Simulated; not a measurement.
# The silicene bilayer (AB) under a gate, part 3 of 5

How does the silicene bilayer (AB) take up charge from its gate?

Plane-wave DFT, r2SCAN-D4, built-in PAW.

So far. Step 5 (Gated layer, added electrons -2×10¹³ per cm²): Against the uncharged case this takes -1.43 V.

## Step 6: Gated layer, added electrons -4×10¹³ per cm²

Contents of input.yaml:

```yaml
crystal:
  lattice:
    - [3.8440459785, 0.0, 0.0]
    - [-1.9220229892, 3.3290414707, 0.0]
    - [0.0, 0.0, 38.1364779756]
  atoms:
    - { symbol: Si, position: [0.6666666667, 0.3333333333, 0.4444563552] }
    - { symbol: Si, position: [0.3333333333, 0.6666666667, 0.4554933028] }
    - { symbol: Si, position: [0.0, 0.0, 0.5445066972] }
    - { symbol: Si, position: [0.6666666667, 0.3333333333, 0.5555436448] }
  periodic: [true, true, false]
  symmetry: { detect: true }
total_charge: 0.051188
kpoints:
  mp_grid: { grid: [72, 72, 1] }
  band_path:
    path: [[0, 0, 0], [0.5, 0, 0], [0.33333333, 0.33333333, 0], [0, 0, 0]]
    npoints: 16
hamiltonian:
  xc: r2scan
  dispersion: d4
scf:
  occupations: { method: fermi_dirac, width: 0.02585 }
  convergence: { dr2_threshold: 1.0e-10 }
output:
  forces: true
  eigenvalues: true
  write_potential: true
  write_density: true
  volumetric_format: npy
external_charges:
  - { charge: 0, barrier: 10, axis: 3, height: 24.686, sigma: 0.25 }
  - { charge: -0.051188, axis: 3, height: 26.186, sigma: 0.5 }
```

On the command line:

```bash
dft run input.yaml --threads 4 --pin off --max-ram 12288MiB --backend cpu --events-out ev --progress --plain --runs-dir out
```

Numbers of over 12 decimals in the logs are rounded to 6 here.

The program printed:

```text
[...]
Crystal: 4 atoms, lattice volume = 488.032 Å³
Basis set: ecut = 500 eV, 12193 PW (Γ), exchange–correlation on 120×120×1152 points (64 copies of the dense FFT grid, shifted against one another)
Bands: 12, of which v1, the nominal top of the filled ones, is band 8 counted from 1 (7 counted from 0)
Symmetry: 6 space group operations
k-points: 469 of 5184 (time reversal used)
[...]
--- Band table (eV; the first three rows and the last of 469) ---
  k-point 0: bands = [... 4 lower, -7.4966, -7.4966, -7.3882, -7.3882, -3.7118, -3.4792, -3.1196, -3.0120]
  k-point 1: bands = [... 4 lower, -7.5172, -7.5017, -7.4072, -7.3923, -3.6946, -3.4625, -3.1184, -3.0142]
  k-point 2: bands = [... 4 lower, -7.5775, -7.5168, -7.4628, -7.4047, -3.6461, -3.4153, -3.1149, -3.0186]
  k-point 468: bands = [... 4 lower, -10.9189, -10.8214, -6.5119, -6.1819, -6.0756, -5.5017, -1.5549, -1.4037]
[key lines of the parts left out:]
SCF converged after 12 iterations
Free energy (F): -2553.591907 eV
Fermi energy:    -6.233017 eV
```

Wall time 4.9 min (4 threads of Arm Neoverse V1, shared host); peak memory 4.5 GiB.

The electronic bands at the labelled points (eV, zero at the Fermi level):

| point | band 5 | band 6 | band 7 | band 8 | band 9 | band 10 | band 11 | band 12 |
| --- | --- | --- | --- | --- | --- | --- | --- | --- |
| Γ | -1.26 | -1.26 | -1.16 | -1.16 | 2.52 | 2.75 | 3.11 | 3.22 |
| halfway | -3.08 | -2.20 | -2.01 | -1.58 | 1.87 | 2.28 | 2.85 | 3.91 |
| M | -2.80 | -2.59 | -1.28 | -0.77 | 0.63 | 1.11 | 1.68 | 1.82 |
| halfway | -3.94 | -3.73 | -0.95 | -0.52 | 0.74 | 1.21 | 3.19 | 3.48 |
| K | -4.69 | -4.59 | -0.28 | 0.05 | 0.16 | 0.73 | 4.68 | 4.83 |
| halfway | -2.93 | -2.87 | -2.73 | -1.34 | 2.64 | 2.89 | 3.75 | 4.02 |
| Γ | -1.26 | -1.26 | -1.16 | -1.16 | 2.52 | 2.75 | 3.11 | 3.22 |

The electronic bands as a text plot (rows in eV, shown from -8.0 to 1.8 only):

```
    1.6 |           ***********                **
    1.2 |             ***************        ***
    0.8 |                **********************
    0.4 |                              ** ***
    0.0 |                              ********
   -0.4 |                         **********   **
   -0.8 |               **************      *    **
   -1.2 |****       ****    ******           **    ***      *****
   -1.7 |  *********      **                   *      *** *****
   -2.1 |   **********  **                      ***    ******
   -2.5 |******     ***********                    *  ***   *****
   -2.9 |      *   **    ********                   ***   **
   -3.3 |       ***             **               ***   ***
   -3.7 |  ********               **            ***    ********
   -4.1 |**      **                ***       ***       **      **
   -4.5 |          *                 **********       *
   -4.9 |           *                               **
   -5.3 |            *                             *
   -5.7 |            ***                         **
   -6.2 |             ***                       ***
   -6.6 |               **                     **
   -7.0 |                ***                 ***
   -7.4 |                 ************      ***
   -7.8 |                            *******
         Γ                   M           K                      Γ
```

Against the uncharged case this takes -2.84 V.

## Step 7: Gated layer, added electrons -7×10¹³ per cm²

input.yaml: that of step 6 with these lines changed.

```diff
@@ -12,3 +12,3 @@
   symmetry: { detect: true }
-total_charge: 0.051188
+total_charge: 0.089579
 kpoints:
@@ -32,2 +32,2 @@
   - { charge: 0, barrier: 10, axis: 3, height: 24.686, sigma: 0.25 }
-  - { charge: -0.051188, axis: 3, height: 26.186, sigma: 0.5 }
+  - { charge: -0.089579, axis: 3, height: 26.186, sigma: 0.5 }
```

The program printed:

```text
[...]
Crystal: 4 atoms, lattice volume = 488.032 Å³
Basis set: ecut = 500 eV, 12193 PW (Γ), exchange–correlation on 120×120×1152 points (64 copies of the dense FFT grid, shifted against one another)
Bands: 12, of which v1, the nominal top of the filled ones, is band 8 counted from 1 (7 counted from 0)
Symmetry: 6 space group operations
k-points: 469 of 5184 (time reversal used)
[...]
--- Band table (eV; the first three rows and the last of 469) ---
  k-point 0: bands = [... 4 lower, -8.5394, -8.5394, -8.3753, -8.3753, -4.7411, -4.4707, -4.0881, -4.0406]
  k-point 1: bands = [... 4 lower, -8.5597, -8.5444, -8.3944, -8.3796, -4.7240, -4.4540, -4.0871, -4.0425]
  k-point 2: bands = [... 4 lower, -8.6192, -8.5590, -8.4506, -8.3924, -4.6755, -4.4069, -4.0843, -4.0459]
  k-point 468: bands = [... 4 lower, -11.9626, -11.8004, -7.5128, -7.2208, -7.0409, -6.4708, -2.5804, -2.3330]
[key lines of the parts left out:]
SCF converged after 11 iterations
Free energy (F): -2553.270282 eV
Fermi energy:    -7.302857 eV
```

It took 5.1 min on 4 threads; peak memory 4.5 GiB; 20 min of CPU time.

Against the uncharged case this takes -4.95 V.

## Step 8: Gated layer, added electrons -11×10¹³ per cm²

input.yaml: that of step 7 with these lines changed.

```diff
@@ -12,3 +12,3 @@
   symmetry: { detect: true }
-total_charge: 0.089579
+total_charge: 0.140767
 kpoints:
@@ -32,2 +32,2 @@
   - { charge: 0, barrier: 10, axis: 3, height: 24.686, sigma: 0.25 }
-  - { charge: -0.089579, axis: 3, height: 26.186, sigma: 0.5 }
+  - { charge: -0.140767, axis: 3, height: 26.186, sigma: 0.5 }
```

The program printed:

```text
[...]
Crystal: 4 atoms, lattice volume = 488.032 Å³
Basis set: ecut = 500 eV, 12193 PW (Γ), exchange–correlation on 120×120×1152 points (64 copies of the dense FFT grid, shifted against one another)
Bands: 12, of which v1, the nominal top of the filled ones, is band 8 counted from 1 (7 counted from 0)
Symmetry: 6 space group operations
k-points: 469 of 5184 (time reversal used)
[...]
--- Band table (eV; the first three rows and the last of 469) ---
  k-point 0: bands = [... 4 lower, -9.9422, -9.9422, -9.7177, -9.7177, -6.1336, -5.8107, -5.4322, -5.4322]
  k-point 1: bands = [... 4 lower, -9.9623, -9.9470, -9.7369, -9.7220, -6.1165, -5.7941, -5.4348, -5.4230]
  k-point 2: bands = [... 4 lower, -10.0213, -9.9615, -9.7931, -9.7350, -6.0681, -5.7472, -5.4401, -5.4072]
  k-point 468: bands = [... 4 lower, -13.3648, -13.1334, -8.8715, -8.6180, -8.3543, -7.7770, -3.9623, -3.6054]
[key lines of the parts left out:]
SCF converged after 12 iterations
Free energy (F): -2552.724478 eV
Fermi energy:    -8.724616 eV
```

It took 5.4 min on 4 threads; peak memory 4.4 GiB; 21 min of CPU time.

Against the uncharged case this takes -7.77 V.

## Step 9: Gated layer, added electrons 2×10¹³ per cm²

input.yaml: that of step 8 with these lines changed.

```diff
@@ -12,3 +12,3 @@
   symmetry: { detect: true }
-total_charge: 0.140767
+total_charge: -0.025594
 kpoints:
@@ -27,2 +27,3 @@
   eigenvalues: true
+  dos: { projected: true, e_range: [-3, 3], de: 0.01 }
   write_potential: true
@@ -30,4 +31,5 @@
   volumetric_format: npy
+  elf: true
 external_charges:
   - { charge: 0, barrier: 10, axis: 3, height: 24.686, sigma: 0.25 }
-  - { charge: -0.140767, axis: 3, height: 26.186, sigma: 0.5 }
+  - { charge: 0.025594, axis: 3, height: 26.186, sigma: 0.5 }
```

The program printed:

```text
[...]
Crystal: 4 atoms, lattice volume = 488.032 Å³
Basis set: ecut = 500 eV, 12193 PW (Γ), exchange–correlation on 120×120×1152 points (64 copies of the dense FFT grid, shifted against one another)
Bands: 13, of which v1, the nominal top of the filled ones, is band 8 counted from 1 (7 counted from 0)
Symmetry: 6 space group operations
k-points: 469 of 5184 (time reversal used)
[...]
--- Band table (eV; the first three rows and the last of 469) ---
  k-point 0: bands = [... 4 lower, -5.4929, -5.4929, -5.4180, -5.4180, -1.7240, -1.5099, -1.2849, -1.0236, ... 1 higher]
  k-point 1: bands = [... 4 lower, -5.5138, -5.4982, -5.4368, -5.4220, -1.7067, -1.4932, -1.2835, -1.0259, ... 1 higher]
  k-point 2: bands = [... 4 lower, -5.5752, -5.5139, -5.4919, -5.4338, -1.6580, -1.4459, -1.2794, -1.0307, ... 1 higher]
  k-point 468: bands = [... 4 lower, -8.9167, -8.8627, -4.5698, -4.1955, -4.1374, -3.5886, 0.3851, 0.4566, ... 1 higher]
[key lines of the parts left out:]
SCF converged after 10 iterations
Free energy (F): -2554.007642 eV
Fermi energy:    -3.940429 eV
```

The job ended after 4.7 min (4 threads; peak memory 4.5 GiB; 19 min of CPU time).

Against the uncharged case this takes +1.50 V.

## Step 10: Gated layer, added electrons 6×10¹³ per cm²

input.yaml: that of step 9 with these lines changed.

```diff
@@ -12,3 +12,3 @@
   symmetry: { detect: true }
-total_charge: -0.025594
+total_charge: -0.076782
 kpoints:
@@ -34,2 +34,2 @@
   - { charge: 0, barrier: 10, axis: 3, height: 24.686, sigma: 0.25 }
-  - { charge: 0.025594, axis: 3, height: 26.186, sigma: 0.5 }
+  - { charge: 0.076782, axis: 3, height: 26.186, sigma: 0.5 }
```

The program printed:

```text
[...]
Crystal: 4 atoms, lattice volume = 488.032 Å³
Basis set: ecut = 500 eV, 12193 PW (Γ), exchange–correlation on 120×120×1152 points (64 copies of the dense FFT grid, shifted against one another)
Bands: 13, of which v1, the nominal top of the filled ones, is band 8 counted from 1 (7 counted from 0)
Symmetry: 6 space group operations
k-points: 469 of 5184 (time reversal used)
[...]
--- Band table (eV; the first three rows and the last of 469) ---
  k-point 0: bands = [... 4 lower, -4.2431, -4.2431, -4.1091, -4.1091, -0.4650, -0.2199, -0.1800, 0.2375, ... 1 higher]
  k-point 1: bands = [... 4 lower, -4.2636, -4.2481, -4.1284, -4.1134, -0.4477, -0.2031, -0.1784, 0.2353, ... 1 higher]
  k-point 2: bands = [... 4 lower, -4.3239, -4.2630, -4.1849, -4.1261, -0.3990, -0.1742, -0.1553, 0.2306, ... 1 higher]
  k-point 468: bands = [... 4 lower, -7.6787, -7.5499, -3.3295, -2.9791, -2.8309, -2.3422, 1.5260, 1.7385, ... 1 higher]
[key lines of the parts left out:]
SCF converged after 12 iterations
Free energy (F): -2554.113473 eV
Fermi energy:    -2.495612 eV
```

The job ended after 5.1 min (4 threads; peak memory 4.6 GiB).

Against the uncharged case this takes +4.25 V.

## Step 11: The series together

This step: plane-wave DFT, r2SCAN-D4, built-in PAW; charging by gates.

The potential behind each gate is read from every run and counted from the uncharged case.

Voltage on the gate against the layer's Fermi level, from the uncharged case. Table of gate voltage by added electrons:

| added electrons (10¹³ per cm²) | gate voltage (V) |
| --- | --- |
| -11.00 | -7.77 |
| -7.00 | -4.95 |
| -4.00 | -2.84 |
| -2.00 | -1.43 |
| -1.00 | -0.719 |
| 0.00 | 0 |
| 2.00 | 1.50 |
| 6.00 | 4.25 |

Charge step over voltage step between neighbouring densities. The total capacitance by added electrons:

| added electrons (10¹³ per cm²) | total capacitance (µF/cm²) |
| --- | --- |
| -9.00 | 2.27 |
| -5.50 | 2.28 |
| -3.00 | 2.27 |
| -1.50 | 2.26 |
| -0.50 | 2.23 |
| 1.00 | 2.14 |
| 4.00 | 2.33 |

Work function of the face away from the gate. The work function of the far face by added electrons:

| added electrons (1e13 /cm²) | work function of the far face (eV) |
| --- | --- |
| -11.00 | 4.94 |
| -7.00 | 4.92 |
| -4.00 | 4.89 |
| -2.00 | 4.86 |
| -1.00 | 4.83 |
| 0.00 | 4.79 |
| 2.00 | 4.64 |
| 6.00 | 4.50 |

By hand: 10¹³ electrons per cm² are 0.001 e/Å², which by Gauss's law end a field of 0.181 V/Å. At 11×10¹³ holes per cm² the field towards a gate is 1.990 V/Å, which over the 5 Å from the outer atoms would drop 9.95 V; the run needs 7.77 V.

## Step 12: Relaxing the charged layer, added electrons 6×10¹³ per cm²

This step: plane-wave DFT, r2SCAN-D4, built-in PAW.

The charged layer is pulled towards the gate and its bonds change, so the atoms are relaxed with one height held.

input.yaml, the sections that differ from step 10:

```yaml
kpoints:
  mp_grid: { grid: [18, 18, 1] }
scf:
  occupations: { method: fermi_dirac, width: 0.05 }
  convergence: { dr2_threshold: 1.0e-09 }
relax:
  f_tol: 0.003
  max_steps: 50
  constraints: [{ site: 2, fix: z }]
output:
  write_potential: true
  write_density: true
  volumetric_format: npy
# crystal, total_charge, hamiltonian, external_charges: as in step 10
```

The program printed:

```text
[...]
Crystal: 4 atoms, lattice volume = 488.032 Å³
Basis set: ecut = 500 eV, 12193 PW (Γ), exchange–correlation on 120×120×1152 points (64 copies of the dense FFT grid, shifted against one another)
Bands: 13, of which v1, the nominal top of the filled ones, is band 8 counted from 1 (7 counted from 0)
Symmetry: 6 space group operations
k-points: 37 of 324 (time reversal used)
[...]
SCF iter   1: F=—  HF=-2554.792428 eV  |F-HF|=—  |Δ(HF+E_count)|=         —  Δρ=7.96e-3  dr2=1.06e1  dr2_τ=2.35e-2  ethr=1.77e-3  ⟨swp⟩=14.2  Hψ=6127  notcnv=0
[...]
SCF iter  10: F=-2554.115136 eV  HF=-2554.115136 eV  |F-HF|=1.36e-11  |Δ(HF+E_count)|=   5.19e-9  Δρ=1.88e-7  dr2=4.54e-10  dr2_τ=3.42e-12  ethr=6.22e-12  ⟨swp⟩=10.9  Hψ=4262  notcnv=0
SCF 1 converged in 10 iterations: F = -2554.115136 eV  dr2 = 4.54e-10
[...]
relax step   1: F+E_penalty+E_count = -2554.11513607 eV  Δ(F+E_penalty+E_count) = +0.000e0 eV  max|allowed force component| = 2.054e-2 eV/Å  Δτ_max = 0.0000 Å  (10 SCF iters, accepted)
[...]
SCF iter   8: F=-2554.115326 eV  HF=-2554.115326 eV  |F-HF|=1.26e-10  |Δ(HF+E_count)|=   6.45e-9  Δρ=1.48e-7  dr2=2.77e-10  dr2_τ=2.45e-12  ethr=6.22e-12  ⟨swp⟩=13.6  Hψ=4240  notcnv=0
SCF 2 converged in 8 iterations: F = -2554.115326 eV  dr2 = 2.77e-10
relax step   2: F+E_penalty+E_count = -2554.11532594 eV  Δ(F+E_penalty+E_count) = -1.899e-4 eV  max|allowed force component| = 2.862e-2 eV/Å  Δτ_max = 0.0588 Å  (8 SCF iters, accepted)
SCF iter   1: F=—  HF=-2554.112411 eV  |F-HF|=—  |Δ(HF+E_count)|=         —  Δρ=5.38e-4  dr2=2.06e-3  dr2_τ=2.01e-4  ethr=2.30e-4  ⟨swp⟩=6.6  Hψ=2102  notcnv=0  defer=14
[...]
SCF iter   7: F=-2554.114097 eV  HF=-2554.114097 eV  |F-HF|=2.09e-9  |Δ(HF+E_count)|=   2.54e-8  Δρ=3.82e-7  dr2=7.64e-10  dr2_τ=1.74e-11  ethr=6.22e-12  ⟨swp⟩=14.2  Hψ=4590  notcnv=0
SCF 3 converged in 7 iterations: F = -2554.114097 eV  dr2 = 7.64e-10
[...]
relax step   3: F+E_penalty+E_count = -2554.11409708 eV  Δ(F+E_penalty+E_count) = +1.229e-3 eV  max|allowed force component| = 5.824e-2 eV/Å  Δτ_max = 0.0474 Å  (7 SCF iters, rejected (line search))
SCF iter   1: F=—  HF=-2554.113384 eV  |F-HF|=—  |Δ(HF+E_count)|=         —  Δρ=4.96e-4  dr2=1.90e-3  dr2_τ=1.69e-4  ethr=9.56e-5  ⟨swp⟩=5.4  Hψ=2019  notcnv=0  defer=14
[...]
SCF iter   7: F=-2554.115619 eV  HF=-2554.115619 eV  |F-HF|=1.08e-9  |Δ(HF+E_count)|=   1.25e-8  Δρ=3.01e-7  dr2=6.49e-10  dr2_τ=1.12e-11  ethr=6.22e-12  ⟨swp⟩=11.5  Hψ=4736  notcnv=0
SCF 4 converged in 7 iterations: F = -2554.115619 eV  dr2 = 6.49e-10
relax step   4: F+E_penalty+E_count = -2554.11561894 eV  Δ(F+E_penalty+E_count) = -2.930e-4 eV  max|allowed force component| = 2.003e-3 eV/Å  Δτ_max = 0.0157 Å  (7 SCF iters, accepted)
[...]
the band table was solved once a step of the walk had ended and its energy, with any forces and stress, was formed, with the checks that follow a solve (6100 applications of the Hamiltonian). They found nothing against the state; the energy, forces and stress were not computed again (output.eigenvalues in the input reference)
[...]
SCF iter   2: F=-2554.115619 eV  HF=-2554.115619 eV  |F-HF|=2.39e-10  |Δ(HF+E_count)|=   1.40e-9  Δρ=1.27e-7  dr2=4.78e-10  dr2_τ=1.16e-12  ethr=4.04e-12  ⟨swp⟩=11.3  Hψ=3540  notcnv=0
SCF 5 converged in 2 iterations: F = -2554.115619 eV  dr2 = 4.78e-10
[...]
SCF converged after 2 iterations
Free energy (F): -2554.115619 eV
[...]
Internal energy: -2554.110481 eV  (E = F + TS)
E sigma→0 (E₀):  -2554.113050 eV
Entropy (-TS):   -0.005138 eV (-1.284 meV/atom)
Fermi energy:    -2.559283 eV
[...]
--- Forces (eV/Å), atoms and charges each counted from 1 ---
  atom   1  Si    -0.00000000     0.00000000     0.00032056
  atom   2  Si     0.00000000    -0.00000000    -0.00038318
  atom   3  Si    -0.00000000     0.00000000     0.01251943
  atom   4  Si     0.00000000    -0.00000000     0.00200448
  external charge   1     0.00000000     0.00000000     0.02720504
  external charge   2     0.00000000     0.00000000    -0.04167117
  max |Σ_I F_I| component, the external charges' with the atoms': 4.85e-6 eV/Å
--- Band table (eV; the first three rows and the last of 37) ---
  k-point 0: bands = [... 4 lower, -4.2171, -4.2171, -4.1088, -4.1088, -0.4657, -0.2202, -0.2068, 0.2390, ... 1 higher]
  k-point 1: bands = [... 4 lower, -4.5238, -4.3897, -4.2968, -4.1731, -0.2585, -0.1833, -0.0136, 0.2515, ... 1 higher]
  k-point 2: bands = [... 4 lower, -5.2071, -4.9560, -4.5000, -4.3479, -0.3058, -0.1321, 0.0225, 0.7638, ... 1 higher]
  k-point 36: bands = [... 4 lower, -7.6587, -7.5565, -3.3581, -2.9968, -2.8535, -2.3392, 1.5285, 1.7432, ... 1 higher]
--- Relaxed structure (4 steps of the walk, 3 accepted, 0 SCFs on fresh bases) ---
  F+E_penalty+E_count = -2554.11561894 eV   max|allowed force component| = 2.003e-3 eV/Å
  cell:  # Å, volume = 488.0321 Å³
    - [3.844046, -2.8867573428173524e-11, 0.0]
    - [-1.922023, 3.329041, 0.0]
    - [0.0, 0.0, 38.1364779756]
  atoms:
    - { symbol: Si, position: [0.666667, 0.333333, 0.445557] }
    - { symbol: Si, position: [0.333333, 0.666667, 0.456760] }
    - { symbol: Si, position: [2.312964634097217e-18, 1.3877787809430047e-17, 0.5445066972] }
    - { symbol: Si, position: [0.666667, 0.333333, 0.556006] }
```

The job ended after 77 s (4 threads; peak memory 1.7 GiB; 5 min of CPU time).

Step by step:

| step | energy less that of the first step (eV) | largest force component (eV/Å) |
| --- | --- | --- |
| 1 | 0.0000 | 0.0205 |
| 2 | -0.0002 | 0.0286 |
| 3 | 0.0010 | 0.0582 |
| 4 | -0.0005 | 0.0020 |

Relaxation step 3 was tried and not accepted.

Forces are held to the 6 operations that the run works with; a distortion that breaks them can't arise in this run.

The atoms that moved most (Å):

| atom | dx | dy | dz | length |
| --- | --- | --- | --- | --- |
| Si2 | 0.000 | 0.000 | 0.048 | 0.048 |
| Si1 | 0.000 | 0.000 | 0.042 | 0.042 |
| Si4 | 0.000 | 0.000 | 0.018 | 0.018 |

The relaxed structure:

```xyz
4
Lattice="3.8440 0.0000 0.0000 -1.9220 3.3290 0.0000 0.0000 0.0000 38.1365" Properties=species:S:1:pos:R:3
Si    1.9220    1.1097   16.9920
Si    0.0000    2.2194   17.4192
Si    0.0000    0.0000   20.7656
Si    1.9220    1.1097   21.2041
```

Numbers from this step:

```
energy at zero smearing                                                             : -2554.1131 eV
potential beyond the upper barrier and gate, less the barrier, from the Fermi level : 0.5603 eV
```

The relaxation took 4 steps and lowered the energy by 4.8e-4 eV; the largest force on the free atoms ends at 0.0020 eV/Å.

(Continued in part 4 of 5.)

[Logs are printed without paths, hosts, clocks, repeated set-up lines and the standing remarks that a program may print on its own settings, such as how far it seeks lower states.]

[Hosts, paths, dates, database ids (printed as entryN), source tags and the programs' standing remarks are cut or masked in the printed files.]

[Maps of the electrostatic potential energy from the program leave out the sawtooth potential of an applied field or a dipole correction, so their vacuum need not be flat; planar profiles and work functions include it.]
